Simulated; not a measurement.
# Simulated STM of V monolayer on Au(111), started antiferromagnetic, part 4 of 4

Wanted: filled- and empty-state images of V monolayer on Au(111), started antiferromagnetic.

Plane-wave DFT, PBE, built-in PAW (the session's first sound run).

So far, work function, upper face (eV): step 2 (relaxing the slab, PBE) 4.77; step 3 (band densities for the images, PBE) 4.83; step 4 (another functional: hamiltonian.xc = "r2scan") 5.00.

**5. Another functional: hamiltonian.xc = "rpbe"**

This step: plane-wave DFT, RPBE, built-in PAW; Tersoff-Hamann images, but for the change named below.

The geometry is kept and the functional is RPBE; other changes against the main runs: but for the change named below files.

File input.yaml:

```yaml
crystal:
  lattice:
    - [5.7699913345, 0.0, 0.0]
    - [1.4424978336, 2.4984795376, 0.0]
    - [0.0, 0.0, 26.4223563932]
  atoms:
    - { symbol: Au, position: [0.33333333, 0.66666667, 0.3216972731] }
    - { symbol: Au, position: [0.83333333, 0.66666667, 0.3216972731] }
    - { symbol: Au, position: [0.0, 0.0, 0.4108486365] }
    - { symbol: Au, position: [0.5, 0.0, 0.4108486365] }
    - { symbol: Au, position: [0.1656092351, 0.3355664733, 0.5044729392] }
    - { symbol: Au, position: [0.6656092352, 0.3355664731, 0.5044729393] }
    - { symbol: Au, position: [0.3303115901, 0.6730096638, 0.5992103276] }
    - { symbol: Au, position: [0.8303115906, 0.6730096631, 0.599210328] }
    - { symbol: V, position: [-0.0016885422, 0.0049787761, 0.6828728584], spin: 3.0 }
    - { symbol: V, position: [0.4983114535, 0.0049787804, 0.6828728582], spin: -3.0 }
magnetization:
  spin_polarized: true
kpoints:
  mp_grid: { grid: [12, 24, 1] }
hamiltonian:
  xc: rpbe
scf:
  occupations: { method: fermi_dirac, width: 0.05 }
  convergence: { dr2_threshold: 1.0e-09 }
  n_extra_bands: 22
efield:
  axis: 3
  dipole_correction: true
  ramp_position: 0.97
  ramp_width: 0.06
output:
  band_densities: [{ e_range: [-0.5, 0] }, { e_range: [0, 0.5] }]
  write_potential: true
  write_density: true
  volumetric_format: npy
```

On the command line:

```bash
$ dft run input.yaml --threads 8 --pin off --max-ram 12288MiB --backend cpu --events-out ev --progress --plain --runs-dir out
```

Numbers of over 12 decimals in the logs are rounded to 6 here.

The log of the run:

```text
[...]
Crystal: 10 atoms, lattice volume = 380.910 Å³
Basis set: ecut = 420 eV, 7461 PW (Γ)
Bands: 111, of which v1, the nominal top of the filled ones, is band 89 counted from 1 (88 counted from 0)
Symmetry: 1 space group operations
k-points: 146 of 288 (time reversal used)
[...]
Starting moments: Σ|m| = 6 μB on 2 of 10 sites
[...]
SCF iter   1: F=—  HF=-111142.541831 eV  |F-HF|=—  |Δ(HF+E_count)|=         —  Δρ=3.78e-2 (↑3.78e-2 ↓3.78e-2)  dr2=1.05e2  dr2_m=2.09e0  M=-0.000 μB ∫|m|=3.810 μB  β_m=0.30  ethr=3.10e-3  p=-0.000 e·Å  D=-3.25e-7 V/Å  ΔV_dip=0.00 eV  dr2_dipole=4.10e1  V_vac-E_F(+/−)=4.85/4.85 eV  ⟨swp⟩=6.4  Hψ=126107  notcnv=0  defer=1045
[...]
SCF iter  17: F=-111138.371529 eV  HF=-111138.371529 eV  |F-HF|=4.66e-10  |Δ(HF+E_count)|=  4.95e-10  Δρ=1.54e-7 (↑1.54e-7 ↓1.54e-7)  dr2=5.88e-10  dr2_m=1.47e-11  M=-0.000 μB ∫|m|=5.166 μB  ethr=1.00e-12  p=0.020 e·Å  D=9.43e-3 V/Å  ΔV_dip=-0.25 eV  dr2_dipole=1.01e-12  V_vac-E_F(+/−)=4.71/4.96 eV  ⟨swp⟩=13.3  Hψ=152361  notcnv=0
SCF 1 converged in 17 iterations: F = -111138.371529 eV  dr2 = 5.88e-10
[...]
SCF converged after 17 iterations
Magnetization: -0.0000 μB (89.0000 up, 89.0000 down)
Absolute magnetization: 5.1781 μB (∫|ρ↑−ρ↓|, with the PAW one-centre terms)
[...]
Per-site moments (μB) at R_I (Å): [(-0.00364129, 1.190061), (0.00364129, 1.190061), (-0.0047416, 1.190061), (0.0047416, 1.190061), (0.00614106, 1.190061), (-0.00614106, 1.190061), (-0.00698924, 1.140086), (0.00698925, 1.140086), (2.127994, 1.140086), (-2.127994, 1.140086)]
Free energy (F): -111138.371529 eV
[...]
Internal energy: -111138.315692 eV  (E = F + TS)
E sigma→0 (E₀):  -111138.343610 eV
Entropy (-TS):   -0.055837 eV (-5.584 meV/atom)
Fermi energy:    5.963963 eV
Dipole field:    D = 0.009435 V/Å  (p = 0.019861 e·Å, saw-weighted, corrected)
Work function:   Φ+ = 4.7109 eV   Φ− = 4.9602 eV
[...]
--- Band table (eV; the first three rows and the last of 292) ---
  k-point 0 ↑: bands = [... 85 lower, 4.6613, 5.0396, 5.4553, 5.8693, 6.0334, 6.2234, 6.5336, 6.6276, ... 18 higher]
  k-point 1 ↑: bands = [... 85 lower, 4.7220, 5.0884, 5.5107, 5.9157, 6.0497, 6.2016, 6.4166, 6.6629, ... 18 higher]
  k-point 2 ↑: bands = [... 85 lower, 4.8603, 5.1555, 5.6093, 5.9066, 6.1121, 6.1905, 6.3422, 6.7177, ... 18 higher]
  k-point 145 ↓: bands = [... 85 lower, 5.9128, 6.0006, 6.0682, 6.2408, 6.4833, 6.6692, 7.0105, 7.7673, ... 18 higher]
--- Band densities, each state counted as filled ---
  window                                       electrons  max residual (eV)  cut levels
  e_range: [-0.5, 0]                 1.975694 + 1.975694             3.3e-6           0
  e_range: [0, 0.5]                  1.625000 + 1.625000             4.6e-4           0
```

It took 6.4 min on 8 threads of Arm Neoverse V2, shared host; peak memory 11 GiB.

This step gave:

* energy at zero smearing: -111138.3436 eV
* work function, upper face: 4.711 eV
* work function, lower face: 4.960 eV
* dipole along the normal: 0.01986 e·Å
* decay constant at -0.5 V: 1.115 Å⁻¹
* decay constant at +0.5 V: 1.093 Å⁻¹
* step between the vacuum levels: -0.2493 eV

Tip height over the top atom over a1 and a2. Constant current at the density 3.646e-04 e/Å^3, sample bias -0.5 V.

Values in Å, 12 rows by 16 columns, each cell a mean:
```
3.5042 3.5046 3.5028 3.4996 3.4968 3.4966 3.4990 3.5016 3.5042 3.5046 3.5028 3.4996 3.4968 3.4966 3.4990 3.5016
3.5042 3.5045 3.5028 3.5002 3.4968 3.4964 3.4987 3.5016 3.5042 3.5045 3.5028 3.5002 3.4968 3.4964 3.4987 3.5016
3.5040 3.5040 3.5028 3.5004 3.4968 3.4964 3.4982 3.5014 3.5040 3.5040 3.5028 3.5004 3.4968 3.4964 3.4982 3.5014
3.5032 3.5036 3.5022 3.4995 3.4968 3.4964 3.4982 3.5011 3.5032 3.5036 3.5022 3.4995 3.4968 3.4964 3.4982 3.5011
3.5030 3.5028 3.5014 3.4992 3.4968 3.4964 3.4982 3.5006 3.5030 3.5028 3.5014 3.4992 3.4968 3.4964 3.4982 3.5006
3.5025 3.5024 3.5002 3.4983 3.4968 3.4964 3.4982 3.5006 3.5025 3.5024 3.5002 3.4983 3.4968 3.4964 3.4982 3.5006
3.5029 3.5018 3.4998 3.4974 3.4960 3.4964 3.4984 3.5010 3.5029 3.5018 3.4998 3.4974 3.4960 3.4964 3.4984 3.5010
3.5032 3.5022 3.4998 3.4972 3.4958 3.4967 3.4991 3.5016 3.5032 3.5022 3.4998 3.4972 3.4958 3.4967 3.4991 3.5016
3.5039 3.5028 3.5000 3.4971 3.4952 3.4968 3.4992 3.5016 3.5039 3.5028 3.5000 3.4971 3.4952 3.4968 3.4992 3.5016
3.5040 3.5034 3.5010 3.4976 3.4955 3.4966 3.4990 3.5021 3.5040 3.5034 3.5010 3.4976 3.4955 3.4966 3.4990 3.5021
3.5042 3.5042 3.5018 3.4984 3.4960 3.4964 3.4988 3.5016 3.5042 3.5042 3.5018 3.4984 3.4960 3.4964 3.4988 3.5016
3.5042 3.5046 3.5026 3.4992 3.4965 3.4966 3.4990 3.5016 3.5042 3.5046 3.5026 3.4992 3.4965 3.4966 3.4990 3.5016
```
Columns: a1 from 0 to 0.95; rows upwards: a2 from 0 to 0.95.

Tip height over the top atom over a1 and a2. Constant current at the density 3.646e-04 e/Å^3, sample bias -0.5 V, tip polarisation 0.4 along the up spin.

Ten even steps from '_' (3.40 Å) to '@' (3.58 Å):
```
@@@@@@%%##++==::..________..--==**##%%@@
@@@@@@%%##++==::..________..--==**##%%@@
@@@@@@%%##++==::..________..--==**##%%@@
@@@@@@%%##++==::..________..--==**##%%@@
@@@@@@%%##++==::..________..--==**##%%@@
@@@@@@%%##++==::..________..--==++##%%@@
@@@@@@%%##++==::..________..--==**##%%@@
@@@@@@%%##++==::..________..--==**##%%@@
@@@@@@%%##++==::..________..--==**##%%@@
@@@@@@%%##++==::..________..--==**##%%@@
@@@@@@%%##++==::..________..--==**##%%@@
@@@@@@%%##++==::..________..--==**##%%@@
@@@@@@%%##++==::..________..--==**##%%@@
@@@@@@%%##++==::..________..--==**##%%@@
@@@@@@%%##++==::..________..--==**##%%@@
@@@@@@%%##++==::..________..--==**##%%@@
@@@@@@%%##++==::..________..--==**##%%@@
@@@@@@%%##++==::..________..--==**##%%@@
@@@@@@%%##++==::..________..--==**##%%@@
@@@@@@%%##++==::..________..--==**##%%@@
```
Columns: a1 from 0 to 0.95; rows upwards: a2 from 0 to 0.95.

Tip height over the top atom over a1 and a2. Constant current at the density 1.224e-04 e/Å^3, sample bias +0.5 V.

Ten even steps from '0' (3.480 Å) to '9' (3.520 Å):
```
76544457777654445777
66544445676654444567
65543334556554333455
55543222345554322234
44543211234454321123
34444211113444421111
23444310002344431000
12455421001245542100
02355531000235553100
01356643100135664310
01356664210135666421
11357775321135777532
22357887532235788753
32357898643235789864
43357899864335789986
54456899975445689997
65456899986545689998
75456799987545679998
76545689987654568998
76545578887654557888
```
Columns: a1 from 0 to 0.95; rows upwards: a2 from 0 to 0.95.

Tip height over the top atom over a1 and a2. Constant current at the density 1.224e-04 e/Å^3, sample bias +0.5 V, tip polarisation 0.4 along the up spin.

Ten even steps from '0' (3.44 Å) to '9' (3.58 Å):
```
87653210000123467899
87653210000113456788
87653210000123456778
77653210000123445677
76653210000123445667
66543210000123445566
55543210000124455555
55443210000234555555
54443210000234566655
54433210000235666665
54332210000235677765
54332210000235678876
54432110000235788887
65432110000235789987
75432110000135789998
76432110000135689998
86542110000124689999
87543210000124679999
87643210000123578999
87643210000123568999
```
Columns: a1 from 0 to 0.95; rows upwards: a2 from 0 to 0.95.

Site moment by atom:

```csv
atom,site moment (μB)
Au1,0.00
Au2,0.00
Au3,0.00
Au4,0.00
Au5,0.01
Au6,-0.01
Au7,-0.01
Au8,0.01
V9,2.13
V10,-2.13
```

The work function comes to 4.71 eV, -0.12 eV from the first level.

**6. A changed input**

This step: plane-wave DFT, PBE, built-in PAW; Tersoff-Hamann images.

A run with a changed input: it repeats the earlier run that gave the images with kpoints.mp_grid.grid from [12, 24, 1] to [3, 6, 1]; its output block differs too.

Edit input.yaml of step 5 so:

```diff
@@ -19,5 +19,5 @@
 kpoints:
-  mp_grid: { grid: [12, 24, 1] }
+  mp_grid: { grid: [3, 6, 1] }
 hamiltonian:
-  xc: rpbe
+  xc: pbe
 scf:
```

The log of the run:

```text
[...]
Crystal: 10 atoms, lattice volume = 380.910 Å³
Basis set: ecut = 420 eV, 7461 PW (Γ)
Bands: 111, of which v1, the nominal top of the filled ones, is band 89 counted from 1 (88 counted from 0)
Symmetry: 1 space group operations
k-points: 10 of 18 (time reversal used)
[...]
Starting moments: Σ|m| = 6 μB on 2 of 10 sites
[...]
SCF iter   1: F=—  HF=-111021.081338 eV  |F-HF|=—  |Δ(HF+E_count)|=         —  Δρ=4.17e-2 (↑4.17e-2 ↓4.17e-2)  dr2=1.13e2  dr2_m=2.82e0  M=-0.001 μB ∫|m|=3.395 μB  β_m=0.30  ethr=3.10e-3  p=-0.000 e·Å  D=-3.25e-7 V/Å  ΔV_dip=0.00 eV  dr2_dipole=4.19e1  V_vac-E_F(+/−)=4.91/4.91 eV  ⟨swp⟩=6.6  Hψ=8738  notcnv=0  defer=38
[...]
SCF iter  18: F=-111015.630094 eV  HF=-111015.630094 eV  |F-HF|=8.15e-10  |Δ(HF+E_count)|=  1.75e-10  Δρ=7.31e-8 (↑7.16e-8 ↓7.31e-8)  dr2=6.03e-10  dr2_m=3.53e-12  M=0.000 μB ∫|m|=5.114 μB  ethr=1.00e-12  p=0.020 e·Å  D=9.65e-3 V/Å  ΔV_dip=-0.25 eV  dr2_dipole=1.96e-10  V_vac-E_F(+/−)=4.82/5.08 eV  ⟨swp⟩=12.6  Hψ=9371  notcnv=0
SCF 1 converged in 18 iterations: F = -111015.630094 eV  dr2 = 6.03e-10
[...]
SCF converged after 18 iterations
Magnetization: 0.0000 μB (89.0000 up, 89.0000 down)
Absolute magnetization: 5.1251 μB (∫|ρ↑−ρ↓|, with the PAW one-centre terms)
[...]
Per-site moments (μB) at R_I (Å): [(-0.00318889, 1.190061), (0.00318889, 1.190061), (-0.00751184, 1.190061), (0.00751184, 1.190061), (0.00309254, 1.190061), (-0.00309253, 1.190061), (-0.012038, 1.140086), (0.012038, 1.140086), (2.090570, 1.140086), (-2.090570, 1.140086)]
Free energy (F): -111015.630094 eV
[...]
Internal energy: -111015.555303 eV  (E = F + TS)
E sigma→0 (E₀):  -111015.592699 eV
Entropy (-TS):   -0.074791 eV (-7.479 meV/atom)
Fermi energy:    5.872307 eV
Dipole field:    D = 0.009659 V/Å  (p = 0.020332 e·Å, saw-weighted, corrected)
Work function:   Φ+ = 4.8206 eV   Φ− = 5.0758 eV
[...]
--- Band table (eV; the first three rows and the last of 20) ---
  k-point 0 ↑: bands = [... 85 lower, 4.5488, 4.9422, 5.3404, 5.7269, 5.9036, 6.1674, 6.3850, 6.5935, ... 18 higher]
  k-point 1 ↑: bands = [... 85 lower, 5.0911, 5.2042, 5.6027, 5.6770, 5.8154, 6.0700, 6.4421, 6.7272, ... 18 higher]
  k-point 2 ↑: bands = [... 85 lower, 5.1509, 5.3699, 5.7071, 5.8455, 6.0972, 6.4336, 6.7010, 7.1362, ... 18 higher]
  k-point 9 ↓: bands = [... 85 lower, 4.0979, 4.5265, 4.8962, 5.1658, 5.6306, 5.7260, 5.9357, 6.1642, ... 18 higher]
--- Band densities, each state counted as filled ---
  window                                       electrons  max residual (eV)  cut levels
  e_range: [-0.5, 0]                 2.277778 + 2.277778             2.4e-6           0
  e_range: [0, 0.5]                  1.388889 + 1.388889             8.6e-6           0
```

Run time: 25 s. Hardware: 8 threads; peak memory 2.2 GiB; 3.3 min of CPU time.

```
                                                     quantity  this run  earlier run  difference
                               work function, upper face (eV)     4.821        4.832      -0.011
                               work function, lower face (eV)     5.076        5.144      -0.069
                                dipole along the normal (e·Å)   0.02033      0.02492     -0.0046
                               decay constant at -0.5 V (Å⁻¹)     1.152        1.144      0.0075
               corrugation at -0.5 V, setpoint from 3.5 Å (Å)   0.01009      0.01045     -3.6e-4
corrugation at -0.5 V, setpoint from 3.5 Å, polarised tip (Å)    0.1808       0.1629       0.018
                               decay constant at +0.5 V (Å⁻¹)     1.104        1.125      -0.022
               corrugation at +0.5 V, setpoint from 3.5 Å (Å)   0.02745      0.03819      -0.011
```

What moves beyond 0.01 in its unit (for the dipole 0.5 % and 5e-5 e·Å, for corrugations under 0.1 Å a tenth of their size): dipole along the normal (-0.00459 e·Å), work function, lower face (-0.0686 eV), corrugation at +0.5 V, setpoint from 3.5 Å (-0.0107 Å), decay constant at +0.5 V (-0.0217 Å⁻¹) and corrugation at -0.5 V, setpoint from 3.5 Å, polarised tip (+0.0179 Å), among others.

The change shows in the results, which are not taken further.

**7. A changed input**

Another changed input: it repeats the earlier run that gave the images with total_charge to 1 and scf.algorithm to density_mixing; its output block differs too.

Edit input.yaml of step 6 so:

```diff
@@ -19,3 +19,3 @@
 kpoints:
-  mp_grid: { grid: [3, 6, 1] }
+  mp_grid: { grid: [12, 24, 1] }
 hamiltonian:
@@ -26,2 +26,3 @@
   n_extra_bands: 22
+  algorithm: density_mixing
 efield:
@@ -36 +37,2 @@
   volumetric_format: npy
+total_charge: 1
```

The log of the run:

```text
Error: efield: with total_charge ≠ 0 without external_charges — the saw-weighted dipole of a charged cell depends on the ramp position (the isolated-slab reference a dipole correction restores does not exist for a charged slab), so the field energy is ill-defined under the jellium convention; neutralise the cell or drop the efield: block, which crystal.periodic lets a charged slab do
```

The job ended after 0.02 s (8 threads; peak memory 0.032 GiB).

The program refused the input before any cycle.

The program's message: “Error: efield: with total_charge ≠ 0 without external_charges — the saw-weighted dipole of a charged cell depends on the ramp position (the isolated-slab reference a dipole correction restores does no …”

**8. Summary of results**

```
work function                                                         : 4.83 eV
filled states, sample bias -0.1 V, setpoint the mean density at 3.5 Å : corrugation 0.013 Å, highest 0.8 Å off the nearest upper atom (V)
filled states, sample bias -0.5 V, setpoint the mean density at 3.5 Å : corrugation 0.010 Å, highest over V
filled states, sample bias -1 V, setpoint the mean density at 3.5 Å   : corrugation 0.011 Å, highest 0.8 Å off the nearest upper atom (Au)
empty states, sample bias +0.1 V, setpoint the mean density at 3.5 Å  : corrugation 0.015 Å, highest over V
empty states, sample bias +0.5 V, setpoint the mean density at 3.5 Å  : corrugation 0.038 Å, highest over V
empty states, sample bias +1 V, setpoint the mean density at 3.5 Å    : corrugation 0.033 Å, highest over V
```

**Reading.** The bright spots lie over a point to the side of V or, by bias and height, over V or, by bias and height, over a point to the side of Au in the filled states and over V in the empty states, with corrugations from 0.010 to 0.038 Å. Between 3 and 5 Å the density falls as exp(−2κz) with κ from 1.09 to 1.17 Å⁻¹, so the current drops by a factor of 8.8 to 10 per ångström. A spin-polarised tip changes the corrugation; over all biases run the largest change is from 0.010 to 0.16 Å. Atoms of opposite moment, alike to a plain tip, then look different. Windows of 0.1 eV or less hold few states of the mesh, so their images are sensitive to sampling. The Tersoff-Hamann model takes an s-wave tip and leaves out forces between tip and sample. The in-plane cell was held at the value typed in, not relaxed. The magnetic order is the one reached from the typed start; other orders were not compared. Spin-orbit coupling is left out, which matters for the bands of elements this heavy.

[Logs are printed without paths, hosts, clocks, repeated set-up lines and the standing remarks that a program may print on its own settings, such as how far it seeks lower states.]

[Hosts, paths, dates, database ids (printed as entryN), source tags and the programs' standing remarks are cut or masked in the printed files.]
